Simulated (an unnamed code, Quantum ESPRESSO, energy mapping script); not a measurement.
# CrSe2 in the CdI2 structure: energy mapping under PBE+U (4.62 eV), QE, GBRV, part 2 of 2

How strongly do the moments of CrSe2 in the CdI2 structure couple under PBE+U (4.62 eV), QE, GBRV? The plan is to run several orders and fit a Heisenberg model.

PBE with U = 4.62 eV on Cr d, ortho-atomic projectors, k-point spacing 0.4 1/Å; plane waves, U on orthogonalised atomic orbitals unless named otherwise, collinear spin, no spin–orbit coupling.

So far. Step 3 (Run 2 (compensated +−; cell A, 6 atoms)): The run ends antiferromagnetic, 75.31 meV a magnetic atom above the parallel order of its cell (energies taken at zero occupation width, not the printed F). Step 4 (Order 3: parallel, cell B of 6 atoms): The run ends ferromagnetic. For each magnetic atom its energy differs from the parallel run of the first cell by 9.78 meV, an error that one common reference would have brought in.

**5. Compensated +− start in cell B (6 atoms)**

Level of this step: PBE with U = 4.62 eV on Cr d, ortho-atomic projectors, GBRV potentials (Quantum ESPRESSO).

This order reverses 0 of the 6 neighbours at 3.53 Å, 2 of the 2 neighbours at 5.31 Å and 0 of the 6 neighbours at 6.11 Å, counted for an average magnetic atom.

Contents of pw.in:

```
&control
  calculation = 'scf'
  prefix = 'pw'
  outdir = './tmp/'
  pseudo_dir = './pseudo/'
  verbosity = 'low'
/
&system
  ibrav = 0
  nat = 6
  ntyp = 3
  ecutwfc = 45
  ecutrho = 360
  nbnd = 38
  occupations = 'smearing'
  smearing = 'fd'
  degauss = 0.00367493
  nspin = 2
  starting_magnetization(1) = 0.2143
  starting_magnetization(2) = -0.2143
/
&electrons
  conv_thr = 1.5e-08
  electron_maxstep = 120
  mixing_beta = 0.3
  mixing_mode = 'plain'
/
ATOMIC_SPECIES
  Cr1 51.9961 Cr.upf
  Cr2 51.9961 Cr.upf
  Se 78.9710 Se.upf
CELL_PARAMETERS angstrom
  3.52805220 0.00000000 0.00000000
  -1.76402610 3.05538283 0.00000000
  0.00000000 0.00000000 10.61664873
ATOMIC_POSITIONS crystal
  Cr1 0.00000000 0.00000000 0.00000000
  Cr2 0.00000000 0.00000000 0.50000000
  Se 0.33333333 0.66666667 0.13470261
  Se 0.33333333 0.66666667 0.63470261
  Se 0.66666667 0.33333333 0.36529739
  Se 0.66666667 0.33333333 0.86529739
K_POINTS automatic
  6 6 2 0 0 0
HUBBARD {ortho-atomic}
U Cr1-3d 4.62
U Cr2-3d 4.62
```

Run with:

```bash
$ OMP_NUM_THREADS=1 mpirun -n 4 pw.x -nk 4 -in pw.in > pw.out
```

What it wrote:

```text
[banner, memory and clock lines left out]
Program PWSCF v.7.5 starts
[...]
unit-cell volume          =     772.2976 (a.u.)^3
     number of atoms/cell      =            6
[...]
number of electrons       =        52.00
     number of Kohn-Sham states=           38
     kinetic-energy cutoff     =      45.0000  Ry
     charge density cutoff     =     360.0000  Ry
[...]
The total energy is F=E-TS. E is the sum of the following terms:
     one-electron contribution =    -245.98941596 Ry
     hartree contribution      =     144.70807721 Ry
     xc contribution           =    -164.28547270 Ry
     ewald contribution        =    -259.93878696 Ry
     Hubbard energy            =       0.33714519 Ry
     total magnetization       =    -0.00 Bohr mag/cell
     absolute magnetization    =     8.58 Bohr mag/cell
     convergence has been achieved in  15 iterations
[key lines of the parts left out:]
!    total energy              =    -525.17044889 Ry
the Fermi energy is     8.7738 ev
```

The run ends antiferromagnetic, 33.75 meV a magnetic atom below the parallel order of its cell (energies taken at zero occupation width, not the printed F).

**6. Parallel start in cell C (9 atoms)**

The parallel order again, as the reference for this cell.

Contents of pw.in:

```
&control
  calculation = 'scf'
  prefix = 'pw'
  outdir = './tmp/'
  pseudo_dir = './pseudo/'
  verbosity = 'low'
/
&system
  ibrav = 0
  nat = 9
  ntyp = 2
  ecutwfc = 45
  ecutrho = 360
  nbnd = 60
  occupations = 'smearing'
  smearing = 'fd'
  degauss = 0.00367493
  nspin = 2
  starting_magnetization(1) = 0.2143
/
&electrons
  conv_thr = 2.2e-08
  electron_maxstep = 120
  mixing_beta = 0.3
  mixing_mode = 'plain'
/
ATOMIC_SPECIES
  Cr 51.9961 Cr.upf
  Se 78.9710 Se.upf
CELL_PARAMETERS angstrom
  0.00000000 0.00000000 -5.30832437
  0.00000000 6.11076566 0.00000000
  5.29207830 -3.05538283 0.00000000
ATOMIC_POSITIONS crystal
  Cr 0.00000000 0.00000000 0.00000000
  Cr 0.00000000 0.33333333 0.66666667
  Cr 0.00000000 0.66666667 0.33333333
  Se 0.73059478 0.33333333 0.00000000
  Se 0.73059478 0.66666667 0.66666667
  Se 0.73059478 0.00000000 0.33333333
  Se 0.26940522 0.33333333 0.33333333
  Se 0.26940522 0.66666667 0.00000000
  Se 0.26940522 0.00000000 0.66666667
K_POINTS automatic
  3 3 3 0 0 0
HUBBARD {ortho-atomic}
U Cr-3d 4.62
```

What it wrote:

```text
[banner, memory and clock lines left out]
Program PWSCF v.7.5 starts
[...]
unit-cell volume          =    1158.4464 (a.u.)^3
     number of atoms/cell      =            9
[...]
number of electrons       =        78.00
     number of Kohn-Sham states=           60
     kinetic-energy cutoff     =      45.0000  Ry
     charge density cutoff     =     360.0000  Ry
[...]
The total energy is F=E-TS. E is the sum of the following terms:
     one-electron contribution =    -368.86015213 Ry
     hartree contribution      =     216.86841599 Ry
     xc contribution           =    -246.37633435 Ry
     ewald contribution        =    -389.90818025 Ry
     Hubbard energy            =       0.52654216 Ry
     total magnetization       =     8.02 Bohr mag/cell
     absolute magnetization    =    12.53 Bohr mag/cell
     convergence has been achieved in  15 iterations
[key lines of the parts left out:]
!    total energy              =    -787.75183714 Ry
the Fermi energy is     8.8580 ev
```

The run ends ferromagnetic. For each magnetic atom its energy differs from the parallel run of the first cell by -8.53 meV, an error that one common reference would have brought in.

**7. Uncompensated ++− start in cell C (9 atoms)**

This order reverses 4 of the 6 neighbours at 3.53 Å, 0 of the 2 neighbours at 5.31 Å and 0 of the 6 neighbours at 6.11 Å, counted for an average magnetic atom.

pw.in, as its differences from that of step 6:

```diff
@@ -10,6 +10,6 @@
   nat = 9
-  ntyp = 2
+  ntyp = 3
   ecutwfc = 45
   ecutrho = 360
-  nbnd = 60
+  nbnd = 57
   occupations = 'smearing'
@@ -19,2 +19,3 @@
   starting_magnetization(1) = 0.2143
+  starting_magnetization(2) = -0.2143
 /
@@ -27,3 +28,4 @@
 ATOMIC_SPECIES
-  Cr 51.9961 Cr.upf
+  Cr1 51.9961 Cr.upf
+  Cr2 51.9961 Cr.upf
   Se 78.9710 Se.upf
@@ -34,5 +36,5 @@
 ATOMIC_POSITIONS crystal
-  Cr 0.00000000 0.00000000 0.00000000
-  Cr 0.00000000 0.33333333 0.66666667
-  Cr 0.00000000 0.66666667 0.33333333
+  Cr1 0.00000000 0.00000000 0.00000000
+  Cr1 0.00000000 0.33333333 0.66666667
+  Cr2 0.00000000 0.66666667 0.33333333
   Se 0.73059478 0.33333333 0.00000000
@@ -46,2 +48,3 @@
 HUBBARD {ortho-atomic}
-U Cr-3d 4.62
+U Cr1-3d 4.62
+U Cr2-3d 4.62
```

What it wrote:

```text
[banner, memory and clock lines left out]
Program PWSCF v.7.5 starts
[...]
unit-cell volume          =    1158.4464 (a.u.)^3
     number of atoms/cell      =            9
[...]
number of electrons       =        78.00
     number of Kohn-Sham states=           57
     kinetic-energy cutoff     =      45.0000  Ry
     charge density cutoff     =     360.0000  Ry
[...]
The total energy is F=E-TS. E is the sum of the following terms:
     one-electron contribution =    -368.65806949 Ry
     hartree contribution      =     216.64558984 Ry
     xc contribution           =    -246.33715866 Ry
     ewald contribution        =    -389.90818025 Ry
     Hubbard energy            =       0.53059413 Ry
     total magnetization       =     2.37 Bohr mag/cell
     absolute magnetization    =    11.43 Bohr mag/cell
     convergence has been achieved in  14 iterations
[key lines of the parts left out:]
!    total energy              =    -787.72917393 Ry
the Fermi energy is     8.8596 ev
```

The run ends ferrimagnetic, 102.38 meV a magnetic atom above the parallel order of its cell (energies taken at zero occupation width, not the printed F).

**8. Order 7: parallel, cell D of 6 atoms**

The parallel order again, as the reference for this cell.

Contents of pw.in:

```
&control
  calculation = 'scf'
  prefix = 'pw'
  outdir = './tmp/'
  pseudo_dir = './pseudo/'
  verbosity = 'low'
/
&system
  ibrav = 0
  nat = 6
  ntyp = 2
  ecutwfc = 45
  ecutrho = 360
  nbnd = 41
  occupations = 'smearing'
  smearing = 'fd'
  degauss = 0.00367493
  nspin = 2
  starting_magnetization(1) = 0.2143
/
&electrons
  conv_thr = 1.5e-08
  electron_maxstep = 120
  mixing_beta = 0.3
  mixing_mode = 'plain'
/
ATOMIC_SPECIES
  Cr 51.9961 Cr.upf
  Se 78.9710 Se.upf
CELL_PARAMETERS angstrom
  -3.52805220 0.00000000 0.00000000
  0.00000000 6.11076566 0.00000000
  1.76402610 -3.05538283 -5.30832437
ATOMIC_POSITIONS crystal
  Cr 0.00000000 0.00000000 0.00000000
  Cr 0.50000000 0.50000000 0.00000000
  Se 0.86529739 0.19863072 0.73059478
  Se 0.36529739 0.69863072 0.73059478
  Se 0.13470261 0.80136928 0.26940522
  Se 0.63470261 0.30136928 0.26940522
K_POINTS automatic
  5 3 5 0 0 0
HUBBARD {ortho-atomic}
U Cr-3d 4.62
```

What it wrote:

```text
[banner, memory and clock lines left out]
Program PWSCF v.7.5 starts
[...]
unit-cell volume          =     772.2976 (a.u.)^3
     number of atoms/cell      =            6
[...]
number of electrons       =        52.00
     number of Kohn-Sham states=           41
     kinetic-energy cutoff     =      45.0000  Ry
     charge density cutoff     =     360.0000  Ry
[...]
The total energy is F=E-TS. E is the sum of the following terms:
     one-electron contribution =    -245.89404892 Ry
     hartree contribution      =     144.57247568 Ry
     xc contribution           =    -164.25332054 Ry
     ewald contribution        =    -259.93878683 Ry
     Hubbard energy            =       0.34952767 Ry
     total magnetization       =     5.32 Bohr mag/cell
     absolute magnetization    =     8.40 Bohr mag/cell
     convergence has been achieved in  15 iterations
[key lines of the parts left out:]
!    total energy              =    -525.16554435 Ry
the Fermi energy is     8.8310 ev
```

The run ends ferromagnetic. For each magnetic atom its energy differs from the parallel run of the first cell by 7.34 meV, an error that one common reference would have brought in.

**9. Order 8: compensated +−, cell D of 6 atoms**

This order reverses 4 of the 6 neighbours at 3.53 Å, 2 of the 2 neighbours at 5.31 Å and 4 of the 6 neighbours at 6.11 Å, counted for an average magnetic atom.

pw.in, as its differences from that of step 8:

```diff
@@ -10,6 +10,6 @@
   nat = 6
-  ntyp = 2
+  ntyp = 3
   ecutwfc = 45
   ecutrho = 360
-  nbnd = 41
+  nbnd = 38
   occupations = 'smearing'
@@ -19,2 +19,3 @@
   starting_magnetization(1) = 0.2143
+  starting_magnetization(2) = -0.2143
 /
@@ -27,3 +28,4 @@
 ATOMIC_SPECIES
-  Cr 51.9961 Cr.upf
+  Cr1 51.9961 Cr.upf
+  Cr2 51.9961 Cr.upf
   Se 78.9710 Se.upf
@@ -34,4 +36,4 @@
 ATOMIC_POSITIONS crystal
-  Cr 0.00000000 0.00000000 0.00000000
-  Cr 0.50000000 0.50000000 0.00000000
+  Cr1 0.00000000 0.00000000 0.00000000
+  Cr2 0.50000000 0.50000000 0.00000000
   Se 0.86529739 0.19863072 0.73059478
@@ -43,2 +45,3 @@
 HUBBARD {ortho-atomic}
-U Cr-3d 4.62
+U Cr1-3d 4.62
+U Cr2-3d 4.62
```

What it wrote:

```text
[banner, memory and clock lines left out]
Program PWSCF v.7.5 starts
[...]
unit-cell volume          =     772.2976 (a.u.)^3
     number of atoms/cell      =            6
[...]
number of electrons       =        52.00
     number of Kohn-Sham states=           38
     kinetic-energy cutoff     =      45.0000  Ry
     charge density cutoff     =     360.0000  Ry
[...]
The total energy is F=E-TS. E is the sum of the following terms:
     one-electron contribution =    -245.80895684 Ry
     hartree contribution      =     144.48040527 Ry
     xc contribution           =    -164.23463427 Ry
     ewald contribution        =    -259.93878683 Ry
     Hubbard energy            =       0.34851016 Ry
     total magnetization       =    -0.00 Bohr mag/cell
     absolute magnetization    =     7.56 Bohr mag/cell
     convergence has been achieved in  14 iterations
[key lines of the parts left out:]
!    total energy              =    -525.15508649 Ry
the Fermi energy is     8.8976 ev
```

The run ends antiferromagnetic, 71.93 meV a magnetic atom above the parallel order of its cell (energies taken at zero occupation width, not the printed F).

**10. The fit**

Each energy difference is a sum of couplings weighted by the pairs that the order reverses. A few near shells are fitted to the differences by least squares. Energies are those extrapolated to zero occupation width, not the free energies F.

The orders side by side; each is measured from the parallel order in the same cell and on the same mesh:

```tsv
order	atoms	energy (meV a magnetic atom)	moments (μB)	moments kept as typed	opposed neighbours at 3.53, 5.31, 6.11 Å
parallel in cell A	6	0.00	3.12	yes	0, 0, 0
compensated +− in cell A	6	75.31	3.11	yes	4, 0, 4
parallel in cell B	6	0.00	3.12	yes	0, 0, 0
compensated +− in cell B	6	-33.75	3.20	yes	0, 2, 0
parallel in cell C	9	0.00	3.11	yes	0, 0, 0
uncompensated ++− in cell C	9	102.38	3.04 to 3.07	yes	4, 0, 0
parallel in cell D	6	0.00	3.12	yes	0, 0, 0
compensated +− in cell D	6	71.93	3.09	yes	4, 2, 4
```

Fitted to E = −Σ J e·e over ordered pairs of unit vectors (J > 0 favours parallel moments):

```tsv
pair	distance (Å)	neighbours	J (meV)
Cr–Cr	3.53	6	12.8
Cr–Cr	5.31	2	-5.91
Cr–Cr	6.11	6	-2.12
```

A numerical setting here is looser than careful runs use (k-point spacing 0.4 1/Å); how much that matters here was not tested apart from the other changes.

The first set of runs (PBE+U (3.85 eV), QE, GBRV) serves for comparison.

```tsv
quantity	this set	first set
J at 3.53 Å, meV	12.8	9.80
J at 5.31 Å, meV	-5.91	-1.95
J at 6.11 Å, meV	-2.12	-0.743
```

The coupling that led in the first set goes from 9.80 to 12.8 meV.

[Logs and program files are shortened in this print: banners, set-up blocks, solver, clock and traceback lines can be left out without a mark of their own.]

[Logs are printed without paths, hosts, clocks, repeated set-up lines and the standing remarks that a program may print on its own settings, such as how far it seeks lower states.]

[Hosts, paths, dates, database ids (printed as entryN), source tags and the programs' standing remarks are cut or masked in the printed files.]

[Where a cell is said to come from a database of computed structures, the database is the Materials Project.]
